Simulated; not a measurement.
# CdSe monolayer under uniaxial strain along a, the zigzag direction, with the width clamped, part 2 of 3

Wanted: the shifts of the zone-centre modes of CdSe monolayer with strain.

DFT PBEsol, scalar-relativistic, plane waves, PAW; PAW set soft_1.

So far: Starting point; Relaxation.

**2. Relaxation (continued)**

Valence density in the ac plane at fractional y = 0.333, with atoms of Se within 0.2 Å of it. It is the smooth field of the valence electrons, not physical close to the nuclei.

Ten steps, logarithmic in the rise over the least value, from '_' (0 e/Å³) to '@' (23 e/Å³), each cell a mean:
```
____________________________
____________________________
____________________________
____________________________
____________________________
____________________________
____________________________
____________________________
____________________________
____________________________
____________________________
____________________________
____________________________
..__..__......::++**++--::..
..______....::==##@@%%++::..
______________..........____
____________________________
____________________________
____________________________
____________________________
____________________________
____________________________
____________________________
____________________________
```
Columns run along a (4.4 Å), rows up along c (24.4 Å). Atoms in or near the plane, at fractional coordinates: Se at (0.67, 0.40).

**3. Tight relaxation**

Phonons need small forces and stress, so the relaxation is finished with tight tolerances on 9×9×1 k points.

input.yaml reads:

```yaml
crystal:
  lattice:
    - [4.36145681, 0.0, 0.0]
    - [-2.180728405, 3.777132395, 0.0]
    - [0.0, 0.0, 24.4]
  atoms:
    - { symbol: Cd, position: [0.3333333333, 0.6666666667, 0.4158831662] }
    - { symbol: Se, position: [0.6666666667, 0.3333333333, 0.403788965] }
  periodic: [true, true, false]
kpoints:
  mp_grid: { grid: [9, 9, 1] }
hamiltonian:
  xc: pbesol
  pseudopotentials: { kind: paw, paw: { folder: soft_1 }, xc_functional: pbe }
scf:
  occupations: { method: fixed }
output:
  forces: true
  stress: true
  eigenvalues: true
  write_density: true
  write_potential: true
  elf: true
  volumetric_format: npy
relax:
  adjacent_minimum: "off"
  f_tol: 0.001
  max_steps: 60
  cell: { stress_2d_tol: 0.002 }
```

The run is started by

```sh
$ dft run input.yaml --threads 4 --pin off --max-ram 16384MiB --backend cpu --events-out ev --progress --plain --runs-dir out
```

Numbers of over 12 decimals in the logs are rounded to 6 here.

The log of the run:

```text
[...]
Crystal: 2 atoms, lattice volume = 401.961 Å³
Basis set: ecut = 420 eV, 7935 PW (Γ), exchange–correlation on 60×60×360 points (8 copies of the dense FFT grid, shifted against one another)
Bands: 22, of which v1, the nominal top of the filled ones, is band 18 counted from 1 (17 counted from 0)
Symmetry: 6 space group operations
[...]
k-points: 12 of 81 (time reversal used)
[...]
° read free of the cell's end (the report's vacuum.weakly_bound_levels)
--- Relaxed structure (1 steps of the walk, 1 accepted, 1 SCFs on fresh bases) ---
[...]
cell:  # Å, volume = 401.9607 Å³
    - [4.361457, 0.0, 0.0]
    - [-2.180728, 3.777132, 0.0]
    - [0.0, 0.0, 24.4]
  atoms:
    - { symbol: Cd, position: [0.333333, 0.666667, 0.415883] }
    - { symbol: Se, position: [0.666667, 0.333333, 0.403788965] }
[key lines of the parts left out:]
SCF converged after 10 iterations
Free energy (F): -13608.841663 eV
Fermi energy:    -5.702262 eV
P = ½ c Tr σ = 0.0018 N/m
```

Wall time 10 s (4 threads of Arm Neoverse V1, shared host); peak memory 0.68 GiB.

Little changed from the start: no atom moved by 0.005 Å and no cell edge by 0.1 %.

ELF in the ac plane at fractional y = 0.333, with atoms of Se within 0.2 Å of it. It is the smooth field of the valence electrons, not physical close to the nuclei.

Ten even steps from '_' (0.00) to '@' (0.82), each cell a mean:
```
____________________________
____________________________
____________________________
____________________________
____________________________
____________________________
____________________________
____________________________
____________________________
____________________________
____________________________
______________..........____
..........::==**######**==::
--::::::::++%%@@%%##%%@@%%**
--::..::--**%%%%**==++%%@@##
::______..==**%%@@@@@@@@##++
____________..--======--::..
____________________________
____________________________
____________________________
____________________________
____________________________
____________________________
____________________________
```
Columns run along a (4.4 Å), rows up along c (24.4 Å). Atoms in or near the plane, at fractional coordinates: Se at (0.67, 0.40).

Electrostatic potential energy in the ac plane at fractional y = 0.333, with atoms of Se within 0.2 Å of it. With pseudopotentials it is smooth inside the atoms' cores, unlike the true potential.

Ten even steps from '0' (-8.1 eV) to '9' (0.4 eV), each cell a mean:
```
99999999999999
99999999999999
99999999999999
99999999999999
99999999999999
99999999999999
99999999999999
99999999999999
99999999999999
99999999999999
99999999999999
99899999999999
88788899989998
54345531121125
55455410354003
88888887655688
99999999999999
99999999999999
99999999999999
99999999999999
99999999999999
99999999999999
99999999999999
99999999999999
```
Columns run along a (4.4 Å; values clipped at the 3rd and 97th percentile), rows up along c (24.4 Å). Atoms in or near the plane, at fractional coordinates: Se at (0.67, 0.40).

Valence density in the ac plane at fractional y = 0.333, with atoms of Se within 0.2 Å of it. It is the smooth field of the valence electrons, not physical close to the nuclei.

Values in e/Å³, 24 rows by 14 columns, each cell a mean:
```
 0  0  0  0  0  0  0  0  0  0  0  0  0  0
 0  0  0  0  0  0  0  0  0  0  0  0  0  0
 0  0  0  0  0  0  0  0  0  0  0  0  0  0
 0  0  0  0  0  0  0  0  0  0  0  0  0  0
 0  0  0  0  0  0  0  0  0  0  0  0  0  0
 0  0  0  0  0  0  0  0  0  0  0  0  0  0
 0  0  0  0  0  0  0  0  0  0  0  0  0  0
 0  0  0  0  0  0  0  0  0  0  0  0  0  0
 0  0  0  0  0  0  0  0  0  0  0  0  0  0
 0  0  0  0  0  0  0  0  0  0  0  0  0  0
 0  0  0  0  0  0  0  0  0  0  0  0  0  0
 0  0  0  0  0  0  0  0  0  0  0  0  0  0
 0  0  0  0  0  0  0  0  0  0  0  0  0  0
 0  0  0  0  0  0  0  1  2  5  3  1  0  0
 0  0  0  0  0  0  0  1  8 23 13  2  1  0
 0  0  0  0  0  0  0  0  0  0  0  0  0  0
 0  0  0  0  0  0  0  0  0  0  0  0  0  0
 0  0  0  0  0  0  0  0  0  0  0  0  0  0
 0  0  0  0  0  0  0  0  0  0  0  0  0  0
 0  0  0  0  0  0  0  0  0  0  0  0  0  0
 0  0  0  0  0  0  0  0  0  0  0  0  0  0
 0  0  0  0  0  0  0  0  0  0  0  0  0  0
 0  0  0  0  0  0  0  0  0  0  0  0  0  0
 0  0  0  0  0  0  0  0  0  0  0  0  0  0
```
Columns run along a (4.4 Å), rows up along c (24.4 Å). Atoms in or near the plane, at fractional coordinates: Se at (0.67, 0.40).

The largest force component left is 0.74 meV/Å, within the tolerances set.

**4. Zone-centre response at rest**

Phonons follow from the second derivative of the energy, found here by linear response.

The modes at rest are the reference of the series.

input.yaml, the sections that differ from step 3:

```yaml
output:
  eigenvalues: true
phonons:
  method: dfpt
# crystal, kpoints, hamiltonian, scf: as in step 3
# relax: removed
```

The log of the run:

```text
[...]
Crystal: 2 atoms, lattice volume = 401.961 Å³
Basis set: ecut = 420 eV, 7935 PW (Γ), exchange–correlation on 60×60×360 points (8 copies of the dense FFT grid, shifted against one another)
Bands: 22, of which v1, the nominal top of the filled ones, is band 18 counted from 1 (17 counted from 0)
Symmetry: 6 space group operations
k-points: 25 of 81 (irreducible under 2 space group operations, time reversal used)
[...]
SCF iter   1: F=—  HF=-13609.418497 eV  |F-HF|=—  |Δ(HF+E_count)|=         —  Δρ=1.37e-2  dr2=1.80e0  ethr=3.10e-3  ⟨swp⟩=6.6  Hψ=2545  notcnv=0  defer=46
[...]
SCF iter  11: F=-13608.841663 eV  HF=-13608.841663 eV  |F-HF|=1.82e-12  |Δ(HF+E_count)|=    0.00e0  Δρ=1.10e-7  dr2=4.20e-11  ethr=1.00e-12  ⟨swp⟩=22.2  Hψ=5157  notcnv=0
SCF 1 converged in 11 iterations: F = -13608.841663 eV  dr2 = 4.20e-11
[...]
DFPT response loops at Γ: preconditioner auto → none (the input reference at scf.mixing.eps_inf says where Resta's filter doesn't serve); β = 0.50; Broyden in place of MSR1
SCF converged after 11 iterations
Free energy (F): -13608.841663 eV
[...]
Internal energy: -13608.841663 eV  (E = F + TS)
E sigma→0 (E₀):  -13608.841663 eV
Fermi energy:    -5.702262 eV
[...]
--- Band table (eV; the first three rows and the last of 25) ---
  k-point 0: bands = [... 14 lower, -12.9371, -7.0167, -5.7023, -5.7023, -4.4553, -0.9211 (-0.9227°), -0.0636, 0.1966]
  k-point 1: bands = [... 14 lower, -12.9247, -6.9879, -6.4847, -5.8849, -3.6824, -0.8395 (-0.8407°), -0.0068, 0.2903]
  k-point 2: bands = [... 14 lower, -12.8924, -7.8144, -6.5945, -6.3016, -2.8167, -0.8227 (-0.8227°), 0.0858, 0.4684]
  k-point 24: bands = [... 14 lower, -12.7903, -8.9817, -7.4276, -6.1077, -1.7583, -0.6974 (-0.6974°), 0.3703, 1.2094]
  ° read free of the cell's end (the report's vacuum.weakly_bound_levels)
--- Phonons (Γ-DFPT): 4 representative perturbations + reference, on 25 of 81 k-points (Σ response iterations 17) ---
  k mesh reduced under 2 symmetry operations, with k and −k counted as one. Each operation leaves every solved perturbation unchanged. A smaller set is not used because it would not reduce the number of displacements times k-points to solve
  ASR residual: 9.005e-5 → 0.000e0 eV/Å²; symmetrization residual: 6.647e-5 eV/Å²
  ASR residual per site (eV/Å²): 9.00e-5 1.16e-5
  Γ frequencies (cm⁻¹): 0.00 0.00 0.00 52.43 212.73 212.73
  non-analytic LO–TO correction: not included (Born effective charges unavailable; polar crystals: no LO–TO splitting at Γ)
```

Elapsed: 35 s, on 4 threads; peak memory 1.2 GiB; 2.2 min of CPU time.

Numbers from this step:

```yaml
sum_rule_residual_before_enforcement: 9.00e-5 eV/Å²
point_group: 3m
highest_optical_mode_at_the_zone_centre_no_lo_to_term: 212.7 cm⁻¹
lowest_optical_zone_centre_mode: 52.43 cm⁻¹
```

Without the LO-TO term. Patterns of degenerate modes are one choice out of their space. Modes at Γ, with each element's share of the kinetic energy:

| mode | frequency (cm⁻¹) | symmetry | Cd % | Se % |
| --- | --- | --- | --- | --- |
| 1 | 0.0 | acoustic | 59 | 41 |
| 2 | 0.0 | acoustic | 59 | 41 |
| 3 | 0.0 | acoustic | 59 | 41 |
| 4 | 52.4 | A1 | 41 | 59 |
| 5 | 212.7 | E | 41 | 59 |
| 6 | 212.7 | E | 41 | 59 |

Displacements in mode 4 (52.4 cm⁻¹), the largest set to 1:
```
Cd1  0.00  0.00 -0.70
Se2  0.00  0.00  1.00
```

Displacements in mode 5 (212.7 cm⁻¹), the largest set to 1:
```
Cd1  0.00 -0.70  0.00
Se2  0.00  1.00  0.00
```

Before it was imposed, the acoustic sum rule was missed by 9.0e-5 eV/Å². Small misses are needed for a sound result but don't prove that mesh and cutoff are converged. The lowest optical mode is real, 52.4 cm⁻¹.

**5. Relaxation of a member: uniaxial strain of +5 % along a, the zigzag direction, with the width clamped**

The cell takes a uniaxial strain of +5 % along a, the zigzag direction, with the width clamped. The cell is held, and the atoms relax in it.

input.yaml, the sections that differ from step 4:

```yaml
crystal:
  lattice:
    - [4.5795296505, 0.0, 0.0]
    - [-2.2897648252, 3.777132395, 0.0]
    - [0.0, 0.0, 24.4]
  atoms:
    - { symbol: Cd, position: [0.3305016334, 0.6610032668, 0.4098329927] }
    - { symbol: Se, position: [0.6694983666, 0.3389967332, 0.4098391385] }
  periodic: [true, true, false]
scf:
  occupations: { method: gaussian, width: 0.02 }
output:
  forces: true
  stress: true
  eigenvalues: true
relax:
  adjacent_minimum: "off"
  f_tol: 0.001
  max_steps: 60
# kpoints, hamiltonian: as in step 4
# phonons: removed
```

The log of the run:

```text
[...]
--- Relaxed structure (4 steps of the walk, 4 accepted, 0 SCFs on fresh bases) ---
  F+E_penalty+E_count = -13608.79885086 eV   max|allowed force component| = 1.227e-5 eV/Å
  cell:  # Å, volume = 422.0588 Å³
    - [4.5795296505, -3.031105369410946e-11, 0.0]
    - [-2.289764825225, 3.777132, 0.0]
    - [0.0, 0.0, 24.4]
  atoms:
    - { symbol: Cd, position: [0.329904, 0.659808, 0.409836] }
    - { symbol: Se, position: [0.670096, 0.340192, 0.409836] }
[key lines of the parts left out:]
SCF converged after 3 iterations
Free energy (F): -13608.798851 eV
Fermi energy:    -5.347618 eV
P = ½ c Tr σ = -1.2816 N/m
```

Wall time 24 s (4 threads); peak memory 0.78 GiB; 94 s of CPU time.

Hardly anything moved in the relaxation; the energy changed by under 0.2 meV an atom.

This step gave:

| Property | Result |
| --- | --- |
| gap on the k-mesh | 0.8701 eV |
| area per atom | 8.649 Å² |

The largest force component left is 0.015 meV/Å.

**6. Modes of this member: uniaxial strain of +5 % along a, the zigzag direction, with the width clamped**

The zone-centre modes follow for uniaxial strain of +5 % along a, the zigzag direction, with the width clamped.

input.yaml, the sections that differ from step 5:

```yaml
crystal:
  lattice:
    - [4.5795296505, 0.0, 0.0]
    - [-2.2897648252, 3.777132395, 0.0]
    - [0.0, 0.0, 24.4]
  atoms:
    - { symbol: Cd, position: [0.3299038979, 0.6598077958, 0.4098360656] }
    - { symbol: Se, position: [0.6700961021, 0.3401922042, 0.4098360656] }
  periodic: [true, true, false]
scf:
  occupations: { method: fixed }
output:
  eigenvalues: true
phonons:
  method: dfpt
# kpoints, hamiltonian: as in step 5
# relax: removed
```

The log of the run:

```text
Warning: crystal.symmetry: narrowed to the stabiliser of the run's FFT grids — unitary ops 4 → 2. A phonons.method: dfpt run fills in the rows of the dynamical matrix that it does not solve by its symmetry operations, which is exact only for operations that map its FFT grids onto themselves: filled in by any other, the frequencies could depend on the order in which like atoms are typed, or, by more than the grids' own error, on where the crystal sits among the grids' points. Excluded: 2 operations. The run can therefore solve more perturbations, solve them on more k-points, or both, and cost more. [rest of the remark cut]
[...]
Crystal: 2 atoms, lattice volume = 422.059 Å³
Basis set: ecut = 420 eV, 8307 PW (Γ), exchange–correlation on 64×64×360 points (8 copies of the dense FFT grid, shifted against one another)
Bands: 22, of which v1, the nominal top of the filled ones, is band 18 counted from 1 (17 counted from 0)
Symmetry: 4 space group operations
k-points: 25 of 81 (irreducible under 2 space group operations, time reversal used)
[...]
SCF iter   1: F=—  HF=-13609.398166 eV  |F-HF|=—  |Δ(HF+E_count)|=         —  Δρ=1.34e-2  dr2=1.81e0  ethr=3.10e-3  ⟨swp⟩=6.4  Hψ=2527  notcnv=0  defer=41
[...]
SCF iter  10: F=-13608.798851 eV  HF=-13608.798851 eV  |F-HF|=3.27e-11  |Δ(HF+E_count)|=  2.71e-10  Δρ=9.42e-8  dr2=1.74e-11  ethr=1.00e-12  ⟨swp⟩=22.2  Hψ=5126  notcnv=0
SCF 1 converged in 10 iterations: F = -13608.798851 eV  dr2 = 1.74e-11
[...]
SCF converged after 10 iterations
Free energy (F): -13608.798851 eV
[...]
Internal energy: -13608.798851 eV  (E = F + TS)
E sigma→0 (E₀):  -13608.798851 eV
Fermi energy:    -5.782684 eV
[...]
--- Band table (eV; the first three rows and the last of 25) ---
  k-point 0: bands = [... 14 lower, -13.0225, -6.8243, -6.0513, -5.7827, -4.9126, -0.5489 (-0.5509°), -0.4625, 0.4561]
  k-point 1: bands = [... 14 lower, -13.0114, -6.7343, -6.6572, -6.2246, -4.0934, -0.5476 (-0.5486°), -0.3596, 0.3346]
  k-point 2: bands = [... 14 lower, -12.9800, -7.7802, -6.6211, -6.4903, -3.2680, -0.6731 (-0.6731°), -0.2167, 0.4555]
  k-point 24: bands = [... 14 lower, -12.9489, -9.0024, -7.3985, -6.0647, -1.5631, -1.2355, 0.3757, 1.1875]
  ° read free of the cell's end (the report's vacuum.weakly_bound_levels)
[...]
ASR residual: 9.219e-5 → 0.000e0 eV/Å²; symmetrization residual: 2.487e-5 eV/Å²
  The last average, over the group as it would stand without the narrowing to the FFT grids, took up to 2.128e-6 eV/Å² of the zone centre's force constants
  ASR residual per site (eV/Å²): 4.49e-5 9.22e-5
  Γ frequencies (cm⁻¹): 0.00 0.00 0.00 20.96 189.15 192.99
[...]
```

Run time: 52 s. Hardware: 4 threads; peak memory 1.3 GiB.

Numbers from this step:

```
sum-rule residual before enforcement                    : 9.22e-5 eV/Å²
point group                                             : mm2
highest optical mode at the zone centre (no LO-TO term) : 193.0 cm⁻¹
lowest optical zone-centre mode                         : 20.96 cm⁻¹
```

Without the LO-TO term. Patterns of degenerate modes are one choice out of their space. The modes at Γ (shares of kinetic energy by element, %):

| mode | frequency (cm⁻¹) | symmetry | Cd % | Se % |
| --- | --- | --- | --- | --- |
| 1 | 0.0 | acoustic | 59 | 41 |
| 2 | 0.0 | acoustic | 59 | 41 |
| 3 | 0.0 | acoustic | 59 | 41 |
| 4 | 21.0 | B1 | 41 | 59 |
| 5 | 189.2 | B2 | 41 | 59 |
| 6 | 193.0 | A1 | 41 | 59 |

Displacements in mode 4 (21.0 cm⁻¹), the largest set to 1:
```
Cd1  0.00  0.00 -0.70
Se2  0.00  0.00  1.00
```

Displacements in mode 6 (193.0 cm⁻¹), the largest set to 1:
```
Cd1  0.00 -0.70  0.00
Se2  0.00  1.00  0.00
```

The lowest optical mode is real, 21.0 cm⁻¹, and the highest lies at 193.0 cm⁻¹.

For the highest optical mode at the zone centre (no LO-TO term), step 4 gave 213 cm⁻¹; this run, with strain 5 %, gives 193 cm⁻¹ (-9 %).

**7. A member of the series: uniaxial strain of -3 % along a, the zigzag direction, with the width clamped**

The cell takes a uniaxial strain of -3 % along a, the zigzag direction, with the width clamped. The cell is held, and the atoms relax in it.

input.yaml, the sections that differ from step 6:

```yaml
crystal:
  lattice:
    - [4.2306131057, 0.0, 0.0]
    - [-2.1153065528, 3.777132395, 0.0]
    - [0.0, 0.0, 24.4]
  atoms:
    - { symbol: Cd, position: [0.3349276019, 0.6698552039, 0.4176637116] }
    - { symbol: Se, position: [0.6650723981, 0.3301447961, 0.4020084196] }
  periodic: [true, true, false]
scf:
  occupations: { method: gaussian, width: 0.02 }
output:
  forces: true
  stress: true
  eigenvalues: true
relax:
  adjacent_minimum: "off"
  f_tol: 0.001
  max_steps: 60
# kpoints, hamiltonian: as in step 6
# phonons: removed
```

The log of the run:

```text
[...]
Crystal: 2 atoms, lattice volume = 389.902 Å³
Basis set: ecut = 420 eV, 7619 PW (Γ), exchange–correlation on 60×60×360 points (8 copies of the dense FFT grid, shifted against one another)
Bands: 22, of which v1, the nominal top of the filled ones, is band 18 counted from 1 (17 counted from 0)
Symmetry: 2 space group operations
[...]
--- Relaxed structure (4 steps of the walk, 4 accepted, 0 SCFs on fresh bases) ---
  F+E_penalty+E_count = -13608.82647889 eV   max|allowed force component| = 3.662e-5 eV/Å
  cell:  # Å, volume = 389.9019 Å³
    - [4.2306131057, -2.8001447483365387e-11, 0.0]
    - [-2.115306552825, 3.777132, 0.0]
    - [0.0, 0.0, 24.4]
  atoms:
    - { symbol: Cd, position: [0.335755, 0.671510, 0.418465] }
    - { symbol: Se, position: [0.664245, 0.328490, 0.401207] }
[key lines of the parts left out:]
SCF converged after 5 iterations
Free energy (F): -13608.826479 eV
Fermi energy:    -4.795814 eV
P = ½ c Tr σ = 0.7578 N/m
```

It took 25 s on 4 threads; peak memory 0.75 GiB; 98 s of CPU time.

(Part 2 of 3 ends here.)

[Logs are printed without paths, hosts, clocks, repeated set-up lines and the standing remarks that a program may print on its own settings, such as how far it seeks lower states.]

[Hosts, paths, dates, database ids (printed as entryN), source tags and the programs' standing remarks are cut or masked in the printed files.]
